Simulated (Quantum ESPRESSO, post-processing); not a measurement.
# KMgF3 (cubic perovskite type): gap and tunnelling decay against the lattice constant, part 2 of 2

Aim: the equilibrium lattice constant of KMgF3 (cubic perovskite type), and how gap and tunnelling decay along [001] change around it.

Quantum ESPRESSO 7.5; plane-wave DFT, PBE, GBRV ultrasoft pseudopotentials.

So far. Step 6 (SCF with pw.x, a = 4.154 Å): The run needed 10 iterations to bring the estimated error under 1e-09 Ry.

## (9) Complex band structure, a = 4.279 Å

File a3.cbs.in:

```
&inputcond
  outdir = './out'
  prefixl = 'a3.scf'
  band_file = 'a3.cbs'
  ikind = 0
  ewind = 4.0
  epsproj = 1e-05
  nz1 = 7
  energy0 = 9.45
  denergy = -0.35
/
3
  0.00000000 0.00000000 1.00000000
  0.50000000 0.00000000 1.00000000
  0.50000000 0.50000000 1.00000000
31
```

Command:

```
$ OMP_NUM_THREADS=1 mpirun -n 2 pwcond.x -in a3.cbs.in > a3.cbs.out
```

Elapsed: 79 s, on 2 MPI ranks of Intel Xeon 6975P-C (Granite Rapids), shared host; peak memory 0.18 GiB.

This step gave:

- peak of the smallest κ at the zone centre: 0.512 Å⁻¹
- energy of the peak at the zone centre: 2.1 eV
- peak of the smallest κ at (1/2, 0): 0.845 Å⁻¹

K across = (0, 0) in the cell's reciprocal vectors; values within 0.0025 1/Å of each other count once, columns are sorted by size at each energy, a dash where no further value was kept. Table of Im kz of the slowest decaying states by energy, zero at the highest filled level of the SCF mesh:

```
energy (eV)  decay 1 (Å⁻¹)  decay 2 (Å⁻¹)  decay 3 (Å⁻¹)
      -1.05          0.444          0.636          0.843
      -0.70          0.215          0.355          0.682
       0.00          0.271          0.505          0.582
       0.35           0.37          0.649          0.685
       1.05          0.466          0.786          0.799
       1.40           0.49          0.813          0.844
       2.10          0.512          0.845          0.908
       2.45          0.512          0.853          0.921
       2.80          0.507          0.857          0.913
       3.50          0.479          0.856          0.891
       3.85          0.457          0.851          0.878
       4.55          0.391          0.834          0.845
       4.90          0.345          0.822          0.827
       5.60          0.195          0.784          0.791
       5.95           0.76          0.772          0.945
       6.30          0.733          0.751          0.929
       7.00          0.673          0.699          0.893
       7.35          0.639          0.668          0.874
       8.05          0.557           0.59          0.833
       8.40          0.508           0.54           0.81
       9.10          0.377          0.401          0.759
       9.45          0.272          0.284           0.73
```

## (10) Self-consistent run, a = 4.403 Å

File a4.scf.in:

```
&control
  prefix = 'a4.scf'
  outdir = './out'
  pseudo_dir = './pseudo'
  calculation = 'scf'
  tprnfor = .true.
/
&system
  ibrav = 0
  nat = 5
  ntyp = 3
  ecutwfc = 40
  ecutrho = 200
  occupations = 'fixed'
  nbnd = 24
/
&electrons
  conv_thr = 1e-09
  mixing_beta = 0.6
  electron_maxstep = 120
/
ATOMIC_SPECIES
  K   39.0983  k_pbe_v1.4.uspp.F.UPF
  F   18.9984  f_pbe_v1.4.uspp.F.UPF
  Mg  24.3050  mg_pbe_v1.4.uspp.F.UPF
CELL_PARAMETERS angstrom
  4.40300000000000 0.00000000000000 0.00000000000000
  0.00000000000000 4.40300000000000 0.00000000000000
  0.00000000000000 0.00000000000000 4.40300000000000
ATOMIC_POSITIONS crystal
  K   0.000000000000 0.000000000000 0.000000000000
  F   0.500000000000 0.500000000000 0.000000000000
  Mg  0.500000000000 0.500000000000 0.500000000000
  F   0.500000000000 0.000000000000 0.500000000000
  F   0.000000000000 0.500000000000 0.500000000000
K_POINTS automatic
  6 6 6 0 0 0
```

Command:

```
$ OMP_NUM_THREADS=1 mpirun -n 2 pw.x -nk 2 -in a4.scf.in > a4.scf.out
```

The job ended after 8.7 s (2 MPI ranks; peak memory 0.26 GiB; 17 s of CPU time).

This step gave:

| Quantity | Value |
| --- | --- |
| free energy | -4474.1381 eV |
| valence top, on the run's zero | 0.4179 eV |
| conduction bottom, on the run's zero | 5.814 eV |
| gap by band count | 5.396 eV |

## (11) Complex band structure, a = 4.403 Å

a4.cbs.in is the input of step 9 with these lines changed:

```diff
@@ -2,4 +2,4 @@
   outdir = './out'
-  prefixl = 'a3.scf'
-  band_file = 'a3.cbs'
+  prefixl = 'a4.scf'
+  band_file = 'a4.cbs'
   ikind = 0
```

Command:

```
$ OMP_NUM_THREADS=1 mpirun -n 2 pwcond.x -in a4.cbs.in > a4.cbs.out
```

The job ended after 1.9 min (2 MPI ranks; peak memory 0.18 GiB; 3.8 min of CPU time).

This step gave:

| Quantity | Value |
| --- | --- |
| peak of the smallest κ at the zone centre | 0.498 Å⁻¹ |
| peak of the smallest κ at (1/2, 0) | 0.815 Å⁻¹ |

K across = (0, 0) in the cell's reciprocal vectors; values within 0.0025 1/Å of each other count once, columns are sorted by size at each energy, a dash where no further value was kept. The Im kz of the slowest decaying states by energy, zero at the highest filled level of the SCF mesh:

```
energy (eV)  decay 1 (Å⁻¹)  decay 2 (Å⁻¹)  decay 3 (Å⁻¹)
      -1.05          0.147          0.459          0.694
      -0.70          0.312          0.474          0.765
      -0.35          0.234          0.245          0.887
       0.00          0.271          0.507          0.579
       0.35          0.371          0.659          0.691
       0.70          0.428           0.75          0.754
       1.05          0.463          0.795          0.815
       1.40          0.484          0.823          0.863
       1.75          0.495          0.842            0.9
       2.10          0.498          0.854          0.918
       2.45          0.494          0.862          0.912
       2.80          0.484          0.865          0.903
       3.15          0.467          0.865          0.892
       3.50          0.444          0.862           0.88
       3.85          0.413          0.856          0.865
       4.55          0.323          0.832          0.837
       4.90          0.253          0.813          0.824
       5.25          0.141          0.791          0.809
       5.60          0.768          0.791          0.942
       5.95          0.743          0.771          0.924
       6.30          0.716          0.748          0.906
       6.65          0.686          0.722          0.887
       7.00          0.653          0.692          0.866
       7.35          0.617          0.659          0.845
       7.70          0.577           0.62          0.822
       8.05          0.055          0.532          0.575
       8.40           0.48           0.52          0.771
       8.75          0.418          0.452          0.742
       9.10          0.337          0.358          0.711
       9.45          0.196          0.676          0.872
```

## (12) The series side by side

Energy, gap and decay by lattice constant:

```
a (Å)  energy over the lowest (eV a cell)  gap on the mesh (eV)  slowest κ at mid-gap (1/Å)      at k across  peak of κ at the zone centre (1/Å)
3.905                               0.186                  7.80                       0.557  the zone centre                               0.564
4.030                               0.000                  7.07                       0.538  the zone centre                               0.546
4.154                               0.065                  6.44                       0.520  the zone centre                               0.528
4.279                               0.313                  5.89                       0.502  the zone centre                               0.512
4.403                               0.689                  5.40                       0.487  the zone centre                               0.498
```

## (13) The arithmetic

Through 10 Å of barrier T ∝ exp(−2κd) is exp(−20 × 0.557) = 1.5e-05 at a = 3.905 Å and exp(−20 × 0.487) = 5.9e-05 at 4.403 Å, interfaces aside.

## (14) What came out

| Item | Value |
| --- | --- |
| lattice constant of least energy | 4.054 Å |
| at a = 3.905 Å: gap, slowest decay at mid-gap | 7.80 eV, 0.557 1/Å |
| at a = 4.030 Å: gap, slowest decay at mid-gap | 7.07 eV, 0.538 1/Å |
| at a = 4.154 Å: gap, slowest decay at mid-gap | 6.44 eV, 0.520 1/Å |
| at a = 4.279 Å: gap, slowest decay at mid-gap | 5.89 eV, 0.502 1/Å |
| at a = 4.403 Å: gap, slowest decay at mid-gap | 5.40 eV, 0.487 1/Å |

**Reading.** At a = 4.030 Å, the point nearest the energy minimum, the gap is 7.07 eV and the slowest state decays with κ = 0.538 1/Å at mid-gap (PBE, GBRV ultrasoft). A third-order Birch-Murnaghan fit puts the least energy at a = 4.054 Å. As the lattice grows from 3.90 to 4.40 Å the gap falls (7.80 to 5.40 eV) and the slowest decay at mid-gap falls (0.557 to 0.487 1/Å). Of the three points across the current, the slowest decay belongs to the zone centre throughout. In a two-band model κ at mid-gap is 0.5123 √(m* E_g/4) with m* in electron masses; the values here ask for m* of 0.61 to 0.67, while κ/E_g runs from 0.071 to 0.090 1/(Å eV). κ at mid-gap is interpolated between grid points. Where the gap is indirect this mass is a fitting number, not a band mass. The cubic structure is imposed; its stability was not tested, and many such compounds tilt or take other structures. Only three points across the current were solved, and the gap is that of the SCF mesh. A semilocal gap is too small, and so are decay constants deep inside it.

[Logs are printed without paths, hosts, clocks, repeated set-up lines and the standing remarks that a program may print on its own settings, such as how far it seeks lower states.]

[Hosts, paths, dates, database ids (printed as entryN), source tags and the programs' standing remarks are cut or masked in the printed files.]

[Maps of the electrostatic potential energy from the unnamed code leave out the sawtooth potential of an applied field or a dipole correction, so their vacuum need not be flat; planar profiles and work functions include it.]
